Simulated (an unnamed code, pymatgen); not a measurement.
## CsTiF3: calculated diffraction lines

```cif
data_sample
_cell_length_a 6.11091
_cell_length_b 6.11091
_cell_length_c 7.48207
_cell_angle_alpha 90.0000
_cell_angle_beta 90.0000
_cell_angle_gamma 120.0000
_space_group_name_H-M_alt 'R3m'
_space_group_IT_number 160
loop_
_space_group_symop_operation_xyz
  'x,y,z'
  '-y,x-y,z'
  '-x+y,-x,z'
  '-y,-x,z'
  '-x+y,y,z'
  'x,x-y,z'
  'x+666667/1000000,y+333333/1000000,z+333333/1000000'
  '-y+666667/1000000,x-y+333333/1000000,z+333333/1000000'
  '-x+y+666667/1000000,-x+333333/1000000,z+333333/1000000'
  '-y+666667/1000000,-x+333333/1000000,z+333333/1000000'
  '-x+y+666667/1000000,y+333333/1000000,z+333333/1000000'
  'x+666667/1000000,x-y+333333/1000000,z+333333/1000000'
  'x+333333/1000000,y+666667/1000000,z+666667/1000000'
  '-y+333333/1000000,x-y+666667/1000000,z+666667/1000000'
  '-x+y+333333/1000000,-x+666667/1000000,z+666667/1000000'
  '-y+333333/1000000,-x+666667/1000000,z+666667/1000000'
  '-x+y+333333/1000000,y+666667/1000000,z+666667/1000000'
  'x+333333/1000000,x-y+666667/1000000,z+666667/1000000'
loop_
_atom_site_label
_atom_site_type_symbol
_atom_site_fract_x
_atom_site_fract_y
_atom_site_fract_z
_atom_site_occupancy
  Cs1 Cs 0.000000 0.000000 0.01383 1
  Ti1 Ti 0.000000 0.000000 0.51421 1
  F1 F 0.66677 0.83339 0.34744 1
```

The structure is made up (other elements in a known structure type) and was relaxed with DFT (PBE) in that symmetry; it need not be stable.

Predict the lines for Co Kα (mean) X-rays, λ = 1.79026 Å, 10° to 65° (lines of intensity 1 or more), with isotropic B of 1 Å² (Cs), 1.53 Å² (Ti) and 2.04 Å² (F).

```csv
2θ (°),d (Å),I,hkl
23.914,4.3206,36.5,101
34.071,3.0555,100.0,110
34.078,3.0548,99.9,012
42.055,2.4947,43.4,021
42.067,2.4940,14.4,003
48.957,2.1603,73.0,202
55.190,1.9324,8.8,211
55.200,1.9321,8.8,113
60.985,1.7641,17.0,300
60.989,1.7640,34.0,122
61.003,1.7636,17.0,104
```

The strongest lines are 110 at 34.07°, 012 at 34.08° and 202 at 48.96°. Calculated with pymatgen: kinematic powder X-ray diffraction, neutral independent atoms without anomalous dispersion, Lorentz-polarisation factor of an unpolarised beam without monochromator. In this Laue class inequivalent planes fall at the same angle; a line is named by one strong member, which may differ between radiations.

Intensity goes as |F|² × multiplicity × Lorentz-polarisation factor, with F = Σ f exp(−B s²) × Σ exp 2πi(hx + ky + lz) over the elements, s = sin θ/λ (f in electrons):

| hkl | s (Å⁻¹) | Cs: f·T × phase sum | Ti: f·T × phase sum | F: f·T × phase sum | abs F | m | LP | I |
| --- | --- | --- | --- | --- | --- | --- | --- | --- |
| 110 | 0.164 | 45.12 × (3.00) | 16.51 × (3.00) | 6.93 × (-3.00) | 164.1 | 6 | 20.5 | 100.0 |
| 113 | 0.259 | 37.54 × (2.90+0.77i) | 12.88 × (-2.89-0.79i) | 4.97 × (-2.89-0.79i) | 59.1 | 12 | 7.0 | 8.8 |
| 021 | 0.200 | 42.04 × (2.99+0.26i) | 15.07 × (-2.99-0.27i) | 6.16 × (8.96+0.80i) | 136.4 | 6 | 12.9 | 43.4 |

For 110, |F| is 66 % of what all atoms in phase would give; for 113 it is 30 %.

Q: Which lines appear with neutrons of λ = 1.622 Å between 10° and 75°, and how strong are they (lines of intensity 0.1 or more; isotropic B of 0.59 Å² (Cs), 0.57 Å² (Ti) and 0.78 Å² (F))?

| 2θ (°) | d (Å) | I | hkl |
| --- | --- | --- | --- |
| 21.638 | 4.3206 | 4.7 | 101 |
| 30.785 | 3.0555 | 3.0 | 110 |
| 30.791 | 3.0548 | 3.0 | 012 |
| 37.942 | 2.4947 | 100.0 | 021 |
| 37.953 | 2.4940 | 33.3 | 003 |
| 44.099 | 2.1603 | 40.2 | 202 |
| 49.629 | 1.9324 | 2.0 | 211 |
| 49.638 | 1.9321 | 2.0 | 113 |
| 54.740 | 1.7641 | 1.0 | 300 |
| 54.744 | 1.7640 | 2.0 | 122 |
| 54.756 | 1.7636 | 1.0 | 104 |
| 64.126 | 1.5277 | 20.2 | 220 |
| 64.141 | 1.5274 | 20.2 | 024 |
| 68.536 | 1.4403 | 1.2 | 131 |
| 68.543 | 1.4402 | 1.2 | 303 |
| 68.556 | 1.4400 | 0.6 | 015 |
| 72.817 | 1.3664 | 1.2 | 312 |
| 72.827 | 1.3662 | 1.2 | 214 |

The strongest lines are 021 at 37.94°, 202 at 44.10° and 003 at 37.95°. These are simulated lines (pymatgen; kinematic powder neutron diffraction, constant wavelength, bound coherent scattering lengths of natural elements, Lorentz factor 1/(sin² θ cos θ), nuclear scattering alone). In this Laue class inequivalent planes fall at the same angle; a line is named by one strong member, which may differ between radiations.

Intensity goes as |F|² × multiplicity × Lorentz factor, with F = Σ b exp(−B s²) × Σ exp 2πi(hx + ky + lz) over the elements, s = sin θ/λ (b in fm):

| hkl | s (Å⁻¹) | Cs: b·T × phase sum | Ti: b·T × phase sum | F: b·T × phase sum | abs F | m | L | I |
| --- | --- | --- | --- | --- | --- | --- | --- | --- |
| 021 | 0.200 | 5.29 × (2.99+0.26i) | -3.36 × (-2.99-0.27i) | 5.48 × (8.96+0.80i) | 75.3 | 6 | 10.0 | 100.0 |
| 113 | 0.259 | 5.21 × (2.90+0.77i) | -3.31 × (-2.89-0.79i) | 5.37 × (-2.89-0.79i) | 9.5 | 12 | 6.3 | 2.0 |
| 012 | 0.164 | 5.34 × (2.95+0.52i) | -3.39 × (2.95+0.53i) | 5.54 × (-2.95-0.53i) | 10.8 | 6 | 14.7 | 3.0 |

For 021, |F| is 100 % of what all atoms in phase would give; for 113 it is 13 %.

Scattering powers: Cs Z = 55, b = 5.42 fm, Ti Z = 22, b = -3.438 fm and F Z = 9, b = 5.654 fm. Ti scatters neutrons with a negative length.

Run times and hardware (CsTiF3), all on 4 threads of Arm Neoverse V1, shared host:

| program | run | level | atoms | k-mesh | cutoff | wall time |
| --- | --- | --- | --- | --- | --- | --- |
| pymatgen | X-ray powder pattern | – | – | – | – | 1.3 s |
| pymatgen | neutron powder pattern | – | – | – | – | 1.3 s |
| unnamed code | cell relaxation | PBE | 5 | 6×6×6 | 420 eV | 20 s |

[Logs are printed without paths, hosts, clocks, repeated set-up lines and the standing remarks that a program may print on its own settings, such as how far it seeks lower states.]

[A formula made up here can match a known compound.]
